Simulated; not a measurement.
# From PBEsol to G0W0: SnC (honeycomb multilayer)

Wanted: the gap of SnC (honeycomb multilayer) with a many-body correction, and the time that it takes.

Main program and level: unnamed code; PBEsol, then G0W0 on it, plane waves, PAW.

### 1. The structure

The cell holds 4 atoms: 2 Sn and 2 C. Its edges and angles: a = 3.686 Å, b = 3.686 Å, c = 28.100 Å, α = 90.0°, β = 90.0°, γ = 120.0°. Regions: layer 1 (SnC-hc), 2 atoms (1 Sn and 1 C); layer 2 (SnC-hc), 2 atoms (1 Sn and 1 C). Vacuum lies along c.

The structure was relaxed with PBEsol-D3(BJ). The runs that relaxed it are not among those shown. The Coulomb interaction is cut off across the vacuum.

The logs state that the PAW files were generated under PBE.

### 2. The PBEsol band structure

Levels along a band path and on the mesh show where this functional puts the band edges.

This step: DFT, PBEsol, plane waves, PAW; PAW set soft_1.

input.yaml reads:

```yaml
crystal:
  lattice:
    - [3.6860848955, 0.0, 0.0]
    - [-1.8430424477, 3.19224316, 0.0]
    - [0.0, 0.0, 28.1]
  atoms:
    - { symbol: Sn, position: [0.3333333333, 0.6666666667, 0.4568377378] }
    - { symbol: C, position: [0.6666666667, 0.3333333333, 0.4578987507] }
    - { symbol: Sn, position: [0.6666666667, 0.3333333333, 0.5431622622] }
    - { symbol: C, position: [0.3333333333, 0.6666666667, 0.5421012493] }
  periodic: [true, true, false]
kpoints:
  mp_grid: { grid: [6, 6, 1] }
  band_path:
    path:
      - [0, 0, 0]
      - [0.5, 0, 0]
      - [0.3333333333333, 0.3333333333333, 0]
      - [0, 0, 0]
    npoints: 10
hamiltonian:
  xc: pbesol
  pseudopotentials: { kind: paw, paw: { folder: soft_1 }, xc_functional: pbe }
scf:
  occupations: { method: fermi_dirac, width: 0.02 }
  n_extra_bands: 5
output:
  eigenvalues: true
  write_density: true
  write_potential: true
  elf: true
  volumetric_format: npy
```

Run with:

```
dft run input.yaml --threads 4 --pin off --max-ram 17510MiB --backend cpu --events-out ev --progress --plain --runs-dir out
```

Numbers of over 12 decimals in the logs are rounded to 6 here.

Log:

```text
scf.n_extra_bands = 5 over 18 filled bands (N_el = 36.0): the run solves 23 bands
Engine: dft, aarch64-unknown-linux-gnu
Pseudopotentials: kind: paw
Pseudopotential: Sn, paw, valence charge 14, recommended cutoff 420 eV (normal), soft_1/Sn.paw
Pseudopotential: C, paw, valence charge 4, recommended cutoff 420 eV (normal), soft_1/C.paw
Functional definition: PBEsol
  exchange = pbesol_x
  correlation = pbesol_c
Crystal: 4 atoms, lattice volume = 330.649 Å³
Basis set: ecut = 420 eV, 6477 PW (Γ)
Bands: 23, of which v1, the nominal top of the filled ones, is band 18 counted from 1 (17 counted from 0)
Symmetry: 12 space group operations
Space group: P-3m1 (ITA 164), of the structure as read, at distance tolerance 6.9e-5 Å
k-points: 7 of 36
Non-local potential: Sn, projectors of the file, l = 0: 2, l = 1: 2, l = 2: 2, l = 3: 1
Non-local potential: C, projectors of the file, l = 0: 2, l = 1: 2, l = 2: 1
PAW form: soft (Blöchl's): semilocal exchange-correlation on the pseudo side does not see the compensation charge
PAW frozen core: Sn, regenerated for the run's functional, and the local potential with it (the file was generated under x = pbe(κ = 0.804, μ = 0.219515), c = pbe(β = 0.066725))
PAW frozen core: C, regenerated for the run's functional, and the local potential with it (the file was generated under x = pbe(κ = 0.804, μ = 0.219515), c = pbe(β = 0.066725))
PAW one-centre angular grid: Sn, 590 points (default); XC on 64 Gauss nodes
PAW one-centre angular grid: C, 110 points (default); XC on 64 Gauss nodes
Initial density: superposition of atomic densities (neutral atoms: chi_scale 0, normalization atom)
Initial wavefunctions: pseudopotential atomic-orbital guess
Functional: x = pbesol(κ = 0.804, μ = 0.123457), c = pbesol(β = 0.046)
SCF iter   1: F=—  HF=-12392.389210 eV  |F-HF|=—  |Δ(HF+E_count)|=         —  Δρ=5.15e-2  dr2=1.58e1  ethr=3.10e-3  ⟨swp⟩=14.3  Hψ=1287  notcnv=0
preconditioner: auto → none  [insulator: Δε(μ)=2.102 eV  Ē_g=17.756 eV  σ=0.020 eV  W_gap=1.00  n_scr=16 (ndim 8)  ℏωp=12.3 eV  f_vac=0.741  D(μ)=0.00/eV (n_scr^D=0)  ε∞_Penn≈1.5]
SCF iter   2: F=—  HF=-12389.834493 eV  |F-HF|=—  |Δ(HF+E_count)|=    2.55e0  Δρ=3.60e-2  dr2=7.36e0  ethr=3.10e-3  ⟨swp⟩=6.4  Hψ=596  notcnv=0  defer=7
SCF iter   3: F=—  HF=-12388.226134 eV  |F-HF|=—  |Δ(HF+E_count)|=    1.61e0  Δρ=8.43e-3  dr2=3.17e-1  ethr=3.10e-3  ⟨swp⟩=4.1  Hψ=488  notcnv=0  defer=5
SCF iter   4: F=—  HF=-12388.156756 eV  |F-HF|=—  |Δ(HF+E_count)|=   6.94e-2  Δρ=4.59e-3  dr2=4.79e-2  ethr=8.82e-4  ⟨swp⟩=5.0  Hψ=429  notcnv=0  defer=5
SCF iter   5: F=—  HF=-12388.153015 eV  |F-HF|=—  |Δ(HF+E_count)|=   3.74e-3  Δρ=7.65e-4  dr2=1.04e-2  ethr=1.33e-4  ⟨swp⟩=4.7  Hψ=355  notcnv=0  defer=5
SCF iter   6: F=—  HF=-12388.150577 eV  |F-HF|=—  |Δ(HF+E_count)|=   2.44e-3  Δρ=1.97e-4  dr2=2.29e-4  ethr=2.89e-5  ⟨swp⟩=4.6  Hψ=348  notcnv=0  defer=5
SCF iter   7: F=—  HF=-12388.150606 eV  |F-HF|=—  |Δ(HF+E_count)|=   2.86e-5  Δρ=7.89e-5  dr2=1.34e-5  ethr=6.37e-7  ⟨swp⟩=3.4  Hψ=362  notcnv=0  defer=5
SCF iter   8: F=—  HF=-12388.150652 eV  |F-HF|=—  |Δ(HF+E_count)|=   4.56e-5  Δρ=3.08e-5  dr2=5.56e-6  ethr=3.73e-8  ⟨swp⟩=3.1  Hψ=352  notcnv=0  defer=5
SCF iter   9: F=—  HF=-12388.150650 eV  |F-HF|=—  |Δ(HF+E_count)|=   1.32e-6  Δρ=9.41e-6  dr2=3.25e-7  ethr=1.54e-8  ⟨swp⟩=3.1  Hψ=300  notcnv=0  defer=5
SCF iter  10: F=-12388.150650 eV  HF=-12388.150650 eV  |F-HF|=2.50e-9  |Δ(HF+E_count)|=   8.05e-8  Δρ=1.10e-6  dr2=3.96e-9  ethr=2.78e-10  ⟨swp⟩=16.4  Hψ=936  notcnv=0
SCF 1 converged in 10 iterations: F = -12388.150650 eV  dr2 = 3.96e-9
  greatest PAW one-centre occupation: 0.992 electrons in one spin orbital (limit 2), on the Sn atom at site 2 (counted from 0), in its partial waves of l = 2
NSCF: frozen V_eff on 31 k-points
WARN: The output density's exchange-correlation potential varies sharply where the density is thin. Do not read a vacuum level from v_tot or v_xc, or from such a field of the output density. On a cell that repeats whose density bears no net charge and no dipole along the vacuum's axis use v_es (v_loc + v_h of the components); under efield.dipole_correction with no amplitude use v_es + v_field, which holds any externa [...]
SCF converged after 10 iterations
Free energy (F): -12388.150650 eV
Harris-Foulkes:  -12388.150650 eV  (|F-HF|=2.50e-9)
Internal energy: -12388.150650 eV  (E = F + TS)
E sigma→0 (E₀):  -12388.150650 eV
Fermi energy:    -3.796430 eV
--- Per-component energies (eV) ---
  E_band       = -658.824732
  E_kinetic    = 506.968477
  E_local      = -57314.991479  (includes V_loc(G=0)·N_el)
  E_nonlocal   = 342.111019
  E_hartree    = 28374.047193
  E_xc         = -340.792144
  E_vxc        = -274.018449  (∫ρ·V_xc dr)
  E_paw        = -8786.956689  (= ΣΔE_a)
  E_vpaw       = -666.986054  (= ΣTr[D̂ρ^β])
  E_aug_tail   = 0.000607  (compensation charges beyond the density's cutoff)
  E_ewald      = 24830.850485
  E_core_change = 0.611880  (= ΣΔE_core)
  E_smearing   = -0.000000  (= −TS)
  E_closure    = 0.000000  (closes the sum)
  Σ components = -12388.150650   (vs F -12388.150650, Δ=0.00e0)
--- Band table (eV; the first three rows and the last of 7) ---
  k-point 0: bands = [... 14 lower, -5.8787, -5.8787, -4.6765, -4.6765, -3.3720, -2.2080, -1.1649 (-1.1650°), -0.3549, ... 1 higher]
  k-point 1: bands = [... 14 lower, -6.6341, -6.4879, -5.1295, -4.7760, -2.0604, -1.5175 (-1.5175°), -1.3713 (-1.3713°), 0.0283, ... 1 higher]
  k-point 2: bands = [... 14 lower, -7.3954, -7.2906, -5.9038, -4.5672, -2.4461, -1.3557, -1.3110, 0.7984, ... 1 higher]
  k-point 6: bands = [... 14 lower, -9.8533, -8.0034, -5.3942, -5.3942, -0.9105, -0.9105, 1.3788, 2.0213, ... 1 higher]
  ° read free of the cell's end (the report's vacuum.weakly_bound_levels)
```

Wall time 3 s (4 threads of Arm Neoverse V1, shared host); peak memory 0.58 GiB; 11 s of CPU time.

In the SCF lines HF is the Harris–Foulkes energy and dr2 the Hartree energy of the density residual, in eV; the loop may stop once dr2 is under the threshold and the program's other checks hold. Hψ counts applications of the Hamiltonian.

Numbers from this step:

```
filled bands                    : 18
gap                             : 0.8428 eV
valence top at                  : k = (0.200, 0.200, 0.000)
conduction bottom at            : Γ
least direct gap                : 1.304 eV
cell height                     : 28.1 Å
thickness between outer atoms   : 2.426 Å
ionisation potential (top face) : 4.215 eV
electron affinity (top face)    : 3.372 eV
```

Over mesh and path the gap is 0.843 eV, from k = (0.200, 0.200, 0.000) to k = Γ. The least direct gap found is 1.304 eV, at k = Γ. On the 6×6×1 mesh alone the same run gives 0.885 eV, so that mesh misses an edge of PBEsol: 0.885 − 0.843 = +0.042 eV. The program's warnings for this run: xc potential rough in thin density.

Electronic bands along the path, in eV, zero at the top of the highest nominally filled band:

```tsv
point	band 15	band 16	band 17	band 18	band 19	band 20	band 21	band 22
Γ	-1.66	-1.66	-0.46	-0.46	0.84	2.01	3.05	3.86
halfway	-3.48	-2.76	-1.32	-0.34	2.29	2.70	2.79	4.71
M	-3.55	-2.17	-2.02	-0.78	1.14	2.83	3.75	4.36
halfway	-4.75	-3.01	-1.90	-0.64	2.18	3.53	4.48	4.89
K	-5.64	-3.79	-1.18	-1.18	3.30	3.30	5.59	6.24
halfway	-3.61	-3.23	-1.97	-0.04	2.43	3.13	3.85	4.12
Γ	-1.66	-1.66	-0.46	-0.46	0.84	2.01	3.05	3.86
```

Electrostatic potential energy in the ca plane at fractional y = 0.333, with atoms of C and Sn within 0.2 Å of it. With pseudopotentials it is smooth inside the atoms' cores, unlike the true potential.

Ten even steps from '0' (-33 eV) to '9' (0 eV), each cell a mean:
```
99999999999999999999987888863357899999999999
99999999999999999999842478611204799999999999
99999999999999999999600057418941689999999999
99999999999999999999600057419941689999999999
99999999999999999999841378512313799999999999
99999999999999999999987788752247899999999999
99999999999999999999877788887788999999999999
99999999999999999998865678998899999999999999
99999999999999999998765678998899999999999999
99999999999999999999877788988889999999999999
```
Columns run along c (16.0 Å, from fractional 0.17 to 0.74 of the cell; values clipped at the 3rd and 97th percentile), rows up along a (3.7 Å). Atoms in or near the plane, at fractional coordinates: C at (0.46, 0.67), Sn at (0.54, 0.67).

Valence density in the ca plane at fractional y = 0.333, with atoms of C and Sn within 0.2 Å of it. It is the smooth field of the valence electrons, not physical close to the nuclei.

Ten steps, logarithmic in the rise over the least value, from '0' (0 e/Å³) to '9' (10 e/Å³), each cell a mean:
```
00000000000000000001234322234432100000000000
00000000000000000002345543357763100000000000
00000000000000000012456643479985200000000000
00000000000000000012456653479985210000000000
00000000000000000002355543358864200000000000
00000000000000000001234332234542100000000000
00000000000000000001233321123322100000000000
00000000000000000001223221122221100000000000
00000000000000000001223221122221000000000000
00000000000000000001223221123321100000000000
```
Columns run along c (16.0 Å, from fractional 0.17 to 0.74 of the cell), rows up along a (3.7 Å). Atoms in or near the plane, at fractional coordinates: C at (0.46, 0.67), Sn at (0.54, 0.67).

### 3. One-shot GW

G0W0 replaces the xc potential by a self-energy built once from the orbitals of the start. Levels are corrected in the window of bands that the input names, at points of the mesh.

This step: G0W0 on PBEsol, plane waves, PAW; PAW set soft_1.

input.yaml, the sections that differ from step 2:

```yaml
kpoints:
  mp_grid: { grid: [6, 6, 1] }
scf:
  occupations: { method: fixed }
  convergence: { dr2_threshold: 1.0e-10 }
gw:
  n_empty_bands: 393
  ecut_chi: 65.0
  qp_bands: [v2, c2]
  qp_kpoints: band_edges
  screening: { model: contour_deformation }
# crystal, hamiltonian: as in step 2
# output: removed
```

Log:

```text
[...]
Crystal: 4 atoms, lattice volume = 330.649 Å³
Basis set: ecut = 420 eV, 6477 PW (Γ)
Bands: 22, of which v1, the nominal top of the filled ones, is band 18 counted from 1 (17 counted from 0)
Symmetry: 12 space group operations
[...]
k-points: 7 of 36
[...]
SCF iter   1: F=—  HF=-12392.389485 eV  |F-HF|=—  |Δ(HF+E_count)|=         —  Δρ=5.15e-2  dr2=1.58e1  ethr=3.10e-3  ⟨swp⟩=7.6  Hψ=902  notcnv=0  defer=14
[...]
SCF iter  12: F=-12388.150650 eV  HF=-12388.150650 eV  |F-HF|=1.42e-10  |Δ(HF+E_count)|=  1.51e-10  Δρ=1.41e-7  dr2=9.53e-11  ethr=1.00e-12  ⟨swp⟩=14.9  Hψ=968  notcnv=0
SCF 1 converged in 12 iterations: F = -12388.150650 eV  dr2 = 9.53e-11
[...]
NSCF: frozen V_eff on 7 k-points
G₀W₀ screening: q 1/7
[... further progress lines ...]
SCF converged after 12 iterations
Free energy (F): -12388.150650 eV
[...]
Internal energy: -12388.150650 eV  (E = F + TS)
E sigma→0 (E₀):  -12388.150650 eV
Fermi energy:    -4.256573 eV
[...]
--- Band table (eV; the first three rows and the last of 7) ---
  k-point 0: bands = [... 14 lower, -5.8786, -5.8786, -4.6764, -4.6764, -3.3719, -2.2079, -1.1648, -0.3548]
  k-point 1: bands = [... 14 lower, -6.6340, -6.4878, -5.1294, -4.7759, -2.0603, -1.5174 (-1.5174°), -1.3712, 0.0283]
  k-point 2: bands = [... 14 lower, -7.3953, -7.2905, -5.9036, -4.5671, -2.4460, -1.3556, -1.3109, 0.7984]
  k-point 6: bands = [... 14 lower, -9.8532, -8.0033, -5.3941, -5.3941, -0.9104, -0.9104, 1.3789, 2.0214]
  ° read free of the cell's end (the report's vacuum.weakly_bound_levels)
--- G₀W₀: contour deformation, 7 samples at zero and on the imaginary axis and 2 off it, 36 q-points, 393 empty bands' worth ---
  eigenvalues of the whole cell's RPA ε∞ on this k-mesh (on a slab, of 1 + 4πα/V) = 1.1776, 4.1789, 4.1789; static W/v taken at q = 0 is 0.452261
  bands read: the sum over 411 bands ends inside a degenerate multiplet in 2 slots, whose members it reads at an even weight; the widest, k=0: bands 411 to 412 (counted from 1) at 1/2 each
  gw.qp_kpoints: band_edges: 7 of 7 stored k-points solved, in 1 pass; an edge of the gap read off the rows below is read off those points alone
    ik  band        ε_KS         Σx   Σc(E_QP)       V_xc       Z   E_QP_lin       E_QP  E_QP is
     0    17     -4.6764   -18.2724     1.7214   -16.4201  0.7096    -4.8082    -4.8073  root
     0    18     -4.6764   -18.2724     1.7214   -16.4201  0.7096    -4.8082    -4.8073  root
     0    19     -3.3719   -10.6030    -3.2069   -14.4486  0.7250    -2.7043    -2.7331  root
     0    20     -2.2079    -8.7298    -3.5264   -12.9056  0.7370    -1.5291    -1.5585  root
     1    17     -5.1294   -18.0162     1.8754   -15.9758  0.7060    -5.2958    -5.2944  root
     1    18     -4.7759   -16.0602     1.7277   -14.1113  0.6996    -4.9999    -4.9970  root
     1    19     -2.0603    -9.7692    -3.3963   -13.8020  0.7138    -1.3977    -1.4239  root
     1    20     -1.5174    -9.2730    -3.9168   -13.9056  0.7206    -0.7602    -0.8016  root
     2    17     -5.9036   -17.7068     2.1752   -15.3195  0.6971    -6.1185    -6.1157  root
     2    18     -4.5671   -16.1170     1.6582   -14.2597  0.6989    -4.7684    -4.7662  root
     2    19     -2.4460    -9.1603    -3.4474   -13.1880  0.7207    -1.8421    -1.8656  root
     2    20     -1.3556    -9.0087    -3.9033   -13.5592  0.7064    -0.6776    -0.7083  root
     3    17     -6.2382   -17.5959     2.3070   -15.0613  0.6930    -6.4685    -6.4657  root
     3    18     -4.9995   -16.2968     1.9723   -14.0815  0.6894    -5.2465    -5.2426  root
     3    19     -3.0736    -8.9150    -3.4122   -12.8643  0.7340    -2.5182    -2.5365  root
     3    20     -1.3839    -9.1848    -3.9843   -13.8312  0.7207    -0.6803    -0.7218  root
     4    17     -6.1852   -17.4134     2.2041   -14.9703  0.6927    -6.4278    -6.4242  root
     4    18     -4.2566   -16.2448     1.6908   -14.3694  0.7002    -4.4430    -4.4412  root
     4    19     -1.7877    -7.2509    -3.4924   -11.2249  0.7183    -1.2895    -1.3061  root
     4    20     -1.0868    -8.8634    -3.8146   -13.3277  0.6972    -0.4132    -0.4371  root
     5    17     -6.4459   -15.9501     2.3615   -13.2863  0.6880    -6.7600    -6.7481  root
     5    18     -4.5842   -16.3942     1.8114   -14.3830  0.6946    -4.7861    -4.7839  root
     5    19     -2.0164    -8.3365    -3.5878   -12.4663  0.7204    -1.4536    -1.4743  root
     5    20     -0.7570    -8.4726    -4.0405   -13.1492  0.7253    -0.0619    -0.1209  root
     6    17     -5.3941   -16.0757     1.9848   -13.8433  0.6820    -5.6455    -5.6416  root
     6    18     -5.3941   -16.0757     1.9848   -13.8433  0.6820    -5.6455    -5.6416  root
     6    19     -0.9104    -8.2385    -3.8997   -12.7221  0.6938    -0.3021    -0.3265  root
     6    20     -0.9104    -8.2385    -3.8997   -12.7221  0.6938    -0.3021    -0.3265  root
```

Run time: 2 min. Hardware: 4 threads; peak memory 2.3 GiB.

Numbers from this step:

```
bands summed                                    : 411
plane waves in the screening matrix             : 427
q-points in the mesh                            : 36
G0W0 gap over the corrected points              : 1.708 eV
k of the valence top                            : 0.1667, 0.1667, 0
k of the conduction bottom                      : 0, 0, 0
starting gap on the mesh                        : 0.8847 eV
Z at the valence top                            : 0.7002
Z at the conduction bottom                      : 0.7250
least direct G0W0 gap over the corrected points : 2.074 eV
```

Over all 7 irreducible mesh points the G0W0 gap is 1.708 eV, from k = (0.167, 0.167, 0.000) to k = Γ. The PBEsol gap of this run on the mesh is 0.885 eV. The two states that bound the G0W0 gap lie that far apart at the start, so the correction of the gap is 1.708 − 0.885 = +0.823 eV.

Labels follow the order of the start: v1 is the top filled band, c1 the lowest empty one; levels that stay degenerate share a row, the window can cut a multiplet, doubted levels are not marked in this list, bands outside the window were not corrected, and the list may be a part of the corrected levels. The levels before and after the correction (eV, zero at the valence-band top of each column):

```tsv
	conduction bottom	valence top
Kohn-Sham	0.88	0.00
G0W0	1.71	0.00
```

```tsv
	level	occupation	energy (eV)
Kohn-Sham	Γ v2-v1	2	-0.420
Kohn-Sham	Γ c1	0	0.885
Kohn-Sham	Γ c2	0	2.049
Kohn-Sham	(0.167 0.167 0) v2	2	-1.929
Kohn-Sham	(0.167 0.167 0) v1	2	0.000
Kohn-Sham	(0.167 0.167 0) c1	0	2.469
Kohn-Sham	(0.167 0.167 0) c2	0	3.170
G0W0	Γ v2-v1	2	-0.366
G0W0	Γ c1	0	1.708
G0W0	Γ c2	0	2.883
G0W0	(0.167 0.167 0) v2	2	-1.983
G0W0	(0.167 0.167 0) v1	2	0.000
G0W0	(0.167 0.167 0) c1	0	3.135
G0W0	(0.167 0.167 0) c2	0	4.004
```

The parts of the quasiparticle energy for the two states that bound the G0W0 gap, in eV on the run's own scale (QP = start + Σx + Σc − Vxc, with Σc at the quasiparticle energy):

```tsv
edge	k	band	start	Σx	Σc	Vxc	Z	QP
valence top	(0.167, 0.167, 0.000)	18	−4.257	−16.245	1.691	−14.369	0.700	−4.441
conduction bottom	Γ	19	−3.372	−10.603	−3.207	−14.449	0.725	−2.733
```

[end of part 1 of 2]

[Paths, hosts, dates, memory and timing lines, banners, echoed tables and standing remarks are left out of the program output.]

[Logs are printed without paths, hosts, clocks, repeated set-up lines and the standing remarks that a program may print on its own settings, such as how far it seeks lower states.]

[Runs of the session that timed out or met a known fault of the program may be left out.]

[Cells called generated may have been cut or substituted from an entry of the Crystallography Open Database or the Materials Project.]

[Hosts, paths, dates, database ids (printed as entryN), source tags and the programs' standing remarks are cut or masked in the printed files.]
